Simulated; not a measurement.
## One crystal, many levels of theory: Te2W (2H monolayer)

Aim: the gap of Te2W (2H monolayer) at several levels of theory on one structure, with the time that each takes.

Calculated with an electronic-structure code; density functionals, hybrids and G0W0, plane waves, PAW.

## (1) Set-up

The cell holds 3 atoms: 1 W and 2 Te. Its edges and angles: a = 3.450 Å, b = 3.450 Å, c = 30.500 Å, α = 90.0°, β = 90.0°, γ = 120.0°. Vacuum lies along c.

The structure was relaxed with PBEsol-D3(BJ). The runs that relaxed it are not among those shown. Spin-orbit coupling is left out unless a step names it. The default PAW set here is soft_2. Its files were made with PBE. The Coulomb interaction is cut off across the vacuum.

## (2) PBEsol on the 6×6×1 mesh

Levels along a band path and on the mesh show where this functional puts the band edges.

This step: DFT, PBEsol, plane waves, PAW.

File input.yaml:

```yaml
crystal:
  lattice:
    - [3.4502284554, 0.0, 0.0]
    - [-1.7251142277, 2.9879854912, 0.0]
    - [0.0, 0.0, 30.5]
  atoms:
    - { symbol: W, position: [0.3333333333, 0.6666666667, 0.5] }
    - { symbol: Te, position: [0.6666666667, 0.3333333333, 0.5597793862] }
    - { symbol: Te, position: [0.6666666667, 0.3333333333, 0.4402206138] }
  periodic: [true, true, false]
kpoints:
  mp_grid: { grid: [6, 6, 1] }
  band_path:
    path:
      - [0, 0, 0]
      - [0.5, 0, 0]
      - [0.3333333333333, 0.3333333333333, 0]
      - [0, 0, 0]
    npoints: 10
hamiltonian:
  xc: pbesol
scf:
  occupations: { method: fermi_dirac, width: 0.02 }
  n_extra_bands: 5
output:
  eigenvalues: true
  write_density: true
  write_potential: true
  elf: true
  volumetric_format: npy
```

Launch:

```
$ dft run input.yaml --threads 3 --pin off --max-ram 92160MiB --backend cuda --events-out ev --progress --plain --runs-dir out --devices 1 --max-vram 13GiB
```

Numbers of over 12 decimals in the logs are rounded to 6 here.

The log of the run:

```text
scf.n_extra_bands = 5 over 23 filled bands (N_el = 46.0): the run solves 28 bands
GPUs: using 1 of 1 available (devices: 1).
Engine: dft, x86_64-unknown-linux-gnu
Pseudopotentials: kind: paw
Pseudopotential: W, paw, valence charge 14, recommended cutoff 420 eV (normal), W.paw
Pseudopotential: Te, paw, valence charge 16, recommended cutoff 420 eV (normal), Te.paw
Functional definition: PBEsol
  exchange = pbesol_x
  correlation = pbesol_c
device memory: the entry about to start is reckoned to put 4.3 GiB on a device that reports 47.7 GiB free (of which the cap on the GPU budget leaves the run 13.0 GiB)
GPU FFT provider: cuFFT
GPU libraries: cuBLAS 13.8.2, cuFFT 12.4.0, cuSOLVER 12.3.4
Crystal: 3 atoms, lattice volume = 314.432 Å³
Basis set: ecut = 420 eV, 6089 PW (Γ)
Bands: 28, of which v1, the nominal top of the filled ones, is band 23 counted from 1 (22 counted from 0)
Symmetry: 12 space group operations
Space group: P-6m2 (ITA 187), of the structure as read, at distance tolerance 6.8e-5 Å
k-points: 7 of 36 (time reversal used)
Non-local potential: W, projectors of the file, l = 0: 3, l = 1: 2, l = 2: 2, l = 3: 1
Non-local potential: Te, projectors of the file, l = 0: 2, l = 1: 2, l = 2: 2, l = 3: 2
PAW form: soft (Blöchl's): semilocal exchange-correlation on the pseudo side does not see the compensation charge
PAW frozen core: W, regenerated for the run's functional, and the local potential with it (the file was generated under x = pbe(κ = 0.804, μ = 0.219515), c = pbe(β = 0.066725))
PAW frozen core: Te, regenerated for the run's functional, and the local potential with it (the file was generated under x = pbe(κ = 0.804, μ = 0.219515), c = pbe(β = 0.066725))
PAW one-centre angular grid: W, 590 points (default); XC on 64 Gauss nodes
PAW one-centre angular grid: Te, 590 points (default); XC on 64 Gauss nodes
Initial density: superposition of atomic densities (neutral atoms: chi_scale 0, normalization atom), corrected by the library's trained network
Initial wavefunctions: pseudopotential atomic-orbital guess
GPU buffer pool allocated for 124416 grid points (all kernels)
GPU transforms: local potential and band sums: pruned to the plane-wave sphere, on 24×24×216
Functional: x = pbesol(κ = 0.804, μ = 0.123457), c = pbesol(β = 0.046)
SCF iter   1: F=—  HF=-24059.759829 eV  |F-HF|=—  |Δ(HF+E_count)|=         —  Δρ=2.53e-3  dr2=1.75e-2  ethr=1.77e-3  ⟨swp⟩=16.6  Hψ=1505  notcnv=0
preconditioner: auto → Resta (q_TF=auto, 1.980 Å⁻¹)  ε∞=2.3  [insulator: Δε(μ)=1.347 eV  Ē_g=7.784 eV  σ=0.020 eV  W_gap=1.00  n_scr=18 (ndim 8)  ℏωp=8.9 eV  f_vac=0.745  D(μ)=0.00/eV (n_scr^D=0)  ε∞_Penn≈2.3  vacuum switching on, ρ_ref=4.4e-3 e/Å³]
SCF iter   2: F=—  HF=-24059.761639 eV  |F-HF|=—  |Δ(HF+E_count)|=   1.81e-3  Δρ=1.49e-3  dr2=8.48e-3  ethr=3.80e-5  ⟨swp⟩=4.6  Hψ=543  notcnv=0  defer=7
SCF iter   3: F=—  HF=-24059.763606 eV  |F-HF|=—  |Δ(HF+E_count)|=   1.97e-3  Δρ=1.03e-3  dr2=1.15e-2  ethr=1.84e-5  ⟨swp⟩=3.9  Hψ=410  notcnv=0  defer=7
SCF iter   4: F=—  HF=-24059.763037 eV  |F-HF|=—  |Δ(HF+E_count)|=   5.69e-4  Δρ=1.81e-4  dr2=1.12e-4  ethr=1.84e-5  ⟨swp⟩=2.9  Hψ=300  notcnv=0  defer=7
SCF iter   5: F=—  HF=-24059.762861 eV  |F-HF|=—  |Δ(HF+E_count)|=   1.76e-4  Δρ=5.64e-5  dr2=4.41e-5  ethr=2.42e-7  ⟨swp⟩=3.9  Hψ=456  notcnv=0  defer=7
SCF iter   6: F=—  HF=-24059.763287 eV  |F-HF|=—  |Δ(HF+E_count)|=   4.27e-4  Δρ=2.51e-5  dr2=6.48e-6  ethr=9.59e-8  ⟨swp⟩=3.7  Hψ=323  notcnv=0  defer=7
SCF iter   7: F=—  HF=-24059.763289 eV  |F-HF|=—  |Δ(HF+E_count)|=   2.12e-6  Δρ=6.71e-6  dr2=1.47e-7  ethr=1.41e-8  ⟨swp⟩=3.6  Hψ=382  notcnv=0  defer=7
SCF iter   8: F=-24059.763290 eV  HF=-24059.763290 eV  |F-HF|=8.28e-9  |Δ(HF+E_count)|=   2.59e-7  Δρ=1.66e-6  dr2=9.40e-9  ethr=2.17e-10  ⟨swp⟩=15.1  Hψ=908  notcnv=0
SCF 1 converged in 8 iterations: F = -24059.763290 eV  dr2 = 9.40e-9
[...]
device memory: the entry about to start is reckoned to put 2.7 GiB on a device that reports 47.0 GiB free (of which the cap on the GPU budget leaves the run 13.0 GiB)
NSCF: frozen V_eff on 31 k-points, pencils in batches of 32, up to order 124
WARN: The output density's exchange-correlation potential varies sharply where the density is thin. Do not read a vacuum level from v_tot or v_xc, or from such a field of the output density. On a cell that repeats whose density bears no net charge and no dipole along the vacuum's axis use v_es (v_loc + v_h of the components); under efield.dipole_correction with no amplitude use v_es + v_field, which holds any externa [...]
SCF converged after 8 iterations
Free energy (F): -24059.763290 eV
Harris-Foulkes:  -24059.763290 eV  (|F-HF|=8.28e-9)
Internal energy: -24059.763290 eV  (E = F + TS)
E sigma→0 (E₀):  -24059.763290 eV
Fermi energy:    -4.066130 eV
--- Per-component energies (eV) ---
  E_band       = -1406.542458
  E_kinetic    = 816.489104
  E_local      = -110222.744632  (includes V_loc(G=0)·N_el)
  E_nonlocal   = -610.703041
  E_hartree    = 54974.582190
  E_xc         = -513.366074
  E_vxc        = -448.863898  (∫ρ·V_xc dr)
  E_paw        = -17607.000071  (= ΣΔE_a)
  E_vpaw       = -889.891944  (= ΣTr[D̂ρ^β])
  E_aug_tail   = -0.000432  (compensation charges beyond the density's cutoff)
  E_ewald      = 49102.008244
  E_core_change = 0.971423  (= ΣΔE_core)
  E_smearing   = -0.000000  (= −TS)
  E_closure    = 0.000000  (closes the sum)
  Σ components = -24059.763290   (vs F -24059.763290, Δ=0.00e0)
--- Band table (eV; the first three rows and the last of 7) ---
  k-point 0: bands = [... 19 lower, -6.4305, -5.4698, -5.4671, -5.4671, -1.2941 (-1.2941°), -1.2941 (-1.2941°), -1.0076, -1.0076, ... 1 higher]
  k-point 1: bands = [... 19 lower, -6.0706, -6.0056, -5.7495, -5.5057, -2.6436, -2.1911, -1.7475, -0.9330, ... 1 higher]
  k-point 2: bands = [... 19 lower, -6.8172, -6.5243, -5.9909, -5.3234, -3.0849, -2.5820, -1.7536, -0.5961, ... 1 higher]
  k-point 6: bands = [... 19 lower, -8.1287, -7.9198, -6.7115, -4.7129, -3.3569, -2.7494, -1.6105, -0.5224, ... 1 higher]
  ° read free of the cell's end (the report's vacuum.weakly_bound_levels)
```

It took 6.1 s on 1 × NVIDIA H100 80GB HBM3 (shared by 6 runs) with 3 threads of AMD EPYC 7R13 (Zen 3), shared host; peak memory 1 GiB; 7.9 s of CPU time.

Reading the cycles: dr2 is the Hartree energy of the density residual (eV), the measure of convergence; HF is the Harris–Foulkes estimate of the energy, which meets the free energy F at convergence.

Numbers from this step:

```
filled bands                    : 23
gap                             : 1.267 eV
valence top at                  : K
conduction bottom at            : k = (0.200, 0.200, 0.000)
least direct gap                : 1.356 eV
cell height                     : 30.50 Å
thickness between outer atoms   : 3.647 Å
ionisation potential (top face) : 4.713 eV
electron affinity (top face)    : 3.446 eV
```

Over mesh and path the gap is 1.267 eV, from k = (0.333, 0.333, 0.000) to k = (0.200, 0.200, 0.000). The least direct gap found is 1.356 eV, at k = (0.333, 0.333, 0.000). On the 6×6×1 mesh alone the same run gives 1.317 eV, so that mesh misses an edge of PBEsol: 1.317 − 1.267 = +0.050 eV. The program's warnings for this run: xc potential rough in thin density.

## (3) PBEsol+SOC on the 6×6×1 mesh

This run has two-component orbitals with spin-orbit coupling.

This step: DFT, PBEsol with spin-orbit coupling, plane waves, PAW.

input.yaml, the sections that differ from step 2:

```yaml
kpoints:
  mp_grid: { grid: [6, 6, 1] }
  band_path:
    path:
      - [0.0, 0.0, 0.0]
      - [0.5, 0.0, 0.0]
      - [0.3333333333, 0.3333333333, 0.0]
      - [0.2, 0.2, 0.0]
    npoints: 1
scf:
  occupations: { method: fermi_dirac, width: 0.02 }
  n_extra_bands: 10
magnetization:
  noncollinear: true
  spin_orbit: true
output:
  eigenvalues: true
# crystal, hamiltonian: as in step 2
```

The log of the run:

```text
[...]
GPUs: using 1 of 1 available (devices: 1).
[...]
non-collinear run that drives no moment, with spin-orbit: no starting moment large enough to seed its density (crystal.atoms[].spin), no starting occupations that ask for one, no magnetisation constraint and no magnetic field, so the semilocal B_xc is pinned to zero
[...]
GPU FFT provider: cuFFT
GPU libraries: cuBLAS 13.8.2, cuFFT 12.4.0, cuSOLVER 12.3.4
Crystal: 3 atoms, lattice volume = 314.432 Å³
Basis set: ecut = 420 eV, 6089 PW (Γ)
Bands: 56, of which v1, the nominal top of the filled ones, is band 46 counted from 1 (45 counted from 0)
Symmetry: 12 space group operations + 12 with time reversal
[...]
k-points: 7 of 36 (time reversal used)
Projection manifold: j_resolved (fully-relativistic pseudo-atomic orbitals)
[...]
GPU buffer pool allocated for 124416 grid points (all kernels)
[...]
Absolute magnetization: 0.0000 μB (∫|m|)
  site 0: m = (+0.0000, +0.0000, +0.0000) μB, |m| = 0.0000 μB  (R = 1.11 Å)
  site 1: m = (+0.0000, +0.0000, +0.0000) μB, |m| = 0.0000 μB  (R = 1.11 Å)
  site 2: m = (+0.0000, +0.0000, +0.0000) μB, |m| = 0.0000 μB  (R = 1.11 Å)
Free energy (F): -24089.174821 eV
[...]
Internal energy: -24089.174821 eV  (E = F + TS)
E sigma→0 (E₀):  -24089.174821 eV
Fermi energy:    -3.942846 eV
[...]
--- Band table (eV; the first three rows and the last of 7) ---
  k-point 0: bands = [... 42 lower, -5.2137, -5.2137, -5.2026, -5.2026, -1.6712 (-1.6712°), -1.6712 (-1.6712°), -1.2849 (-1.2850°), -1.2849 (-1.2850°), ... 6 higher]
  k-point 1: bands = [... 42 lower, -5.6403, -5.6403, -5.3543, -5.3543, -2.6277, -2.6277, -2.1932, -2.1932, ... 6 higher]
  k-point 2: bands = [... 42 lower, -5.9624, -5.9624, -5.2499, -5.2499, -3.0659, -3.0659, -2.5764, -2.5764, ... 6 higher]
  k-point 6: bands = [... 42 lower, -6.7678, -6.6891, -4.9087, -4.4486, -3.4259, -3.3409, -2.6959, -2.6587, ... 6 higher]
  ° read free of the cell's end (the report's vacuum.weakly_bound_levels)
[key lines of the parts left out:]
SCF converged after 9 iterations
Magnetization: |M| = 0.0000 μB,  M = (+0.0000, +0.0000, +0.0000) μB
```

Elapsed: 7 s, on 1 × NVIDIA H100 80GB HBM3 (shared by 6 runs) with 3 threads; peak memory 1 GiB.

This step gave:

| Quantity | Value |
| --- | --- |
| gap | 0.9154 eV |
| valence top at | K |
| conduction bottom at | k = (0.200, 0.200, 0.000) |
| least direct gap | 1.023 eV |
| cell height | 30.50 Å |
| thickness between outer atoms | 3.647 Å |
| ionisation potential (top face) | 4.449 eV |
| electron affinity (top face) | 3.533 eV |

Over mesh and listed points the gap is 0.915 eV, from k = (0.333, 0.333, 0.000) to k = (0.200, 0.200, 0.000). The least direct gap found is 1.023 eV, at k = (0.333, 0.333, 0.000). On the 6×6×1 mesh alone the same run gives 1.023 eV, so that mesh misses an edge of PBEsol+SOC: 1.023 − 0.915 = +0.108 eV. PBEsol+SOC against PBEsol: 0.915 − 1.267 = −0.352 eV, with the same mesh, set of files (read in its fully relativistic form for the spin-orbit run) and cutoff, and both edges at the same k points. The spin-orbit run sees mesh and listed points alone, so its gap is an upper bound: the coupling can move an edge off these points, the more so as this crystal has no centre of inversion, and the change over the zone, its sign included where it is small, is not known.

## (4) HSE06 on the 6×6×1 mesh

HSE06 mixes in a quarter of exact exchange at short range.

This step: DFT, HSE06, plane waves, PAW.

Edit input.yaml of step 3 so:

```diff
@@ -20,9 +20,6 @@
 hamiltonian:
-  xc: pbesol
+  xc: hse06
 scf:
-  occupations: { method: fermi_dirac, width: 0.02 }
-  n_extra_bands: 10
-magnetization:
-  noncollinear: true
-  spin_orbit: true
+  occupations: { method: fixed }
+  n_extra_bands: 5
 output:
```

The log of the run:

```text
[...]
GPUs: using 1 of 1 available (devices: 1).
[...]
davidson cushion auto → on  (no smearing: the cushion is to keep the highest requested band from converging to the state above it; pin scf.eigensolver.cushion to override)
[...]
GPU FFT provider: cuFFT
GPU libraries: cuBLAS 13.8.2, cuFFT 12.4.0, cuSOLVER 12.3.4
Crystal: 3 atoms, lattice volume = 314.432 Å³
Basis set: ecut = 420 eV, 6089 PW (Γ)
[...]
k-point 0: bands = [... 19 lower, -6.9796, -5.8408, -5.8408, -5.7946, -0.9338, -0.9338, -0.6110, -0.6110, ... 1 higher]
  k-point 1: bands = [... 19 lower, -6.5655, -6.4513, -6.2017, -5.8515, -2.3556, -1.8528, -1.4302, -0.5143, ... 1 higher]
  k-point 2: bands = [... 19 lower, -7.3741, -7.0668, -6.4087, -5.7239, -2.8172, -2.3061, -1.3863, -0.1242, ... 1 higher]
  k-point 6: bands = [... 19 lower, -8.8174, -8.6153, -7.2966, -4.9401, -3.1139, -2.4625, -1.1997, -0.0144, ... 1 higher]
  the weakly bound empty levels are not read free of the cell's end (exact_exchange)
[key lines of the parts left out:]
Free energy (F): -24354.742260 eV
Fermi energy:    -4.940126 eV
```

It took 21 s on 1 × NVIDIA H100 80GB HBM3 (shared by 6 runs) with 3 threads; peak memory 1.6 GiB; 27 s of CPU time.

Numbers from this step:

| Property | Result |
| --- | --- |
| gap | 1.701 eV |
| valence top at | K |
| conduction bottom at | k = (0.200, 0.200, 0.000) |
| least direct gap | 1.826 eV |
| ionisation potential (top face) | 4.940 eV |
| electron affinity (top face) | 3.239 eV |
| exact-exchange fraction | 0.25 |

Over mesh and listed points the gap is 1.701 eV, from k = (0.333, 0.333, 0.000) to k = (0.200, 0.200, 0.000). The least direct gap found is 1.826 eV, at k = (0.333, 0.333, 0.000). On the 6×6×1 mesh alone the same run gives 1.759 eV, so that mesh misses an edge of HSE06: 1.759 − 1.701 = +0.058 eV. HSE06 against PBEsol: 1.701 − 1.267 = +0.434 eV, with the same mesh, files and cutoff, and both edges at the same k points.

(Part 1 of 2 ends here.)

[Paths, hosts, dates, memory and timing lines, banners, echoed tables and standing remarks are left out of the program output.]

[Logs are printed without paths, hosts, clocks, repeated set-up lines and the standing remarks that a program may print on its own settings, such as how far it seeks lower states.]

[Runs of the session that timed out or met a known fault of the program may be left out.]

[Cells called generated may have been cut or substituted from an entry of the Crystallography Open Database or the Materials Project.]

[Hosts, paths, dates, database ids (printed as entryN), source tags and the programs' standing remarks are cut or masked in the printed files.]
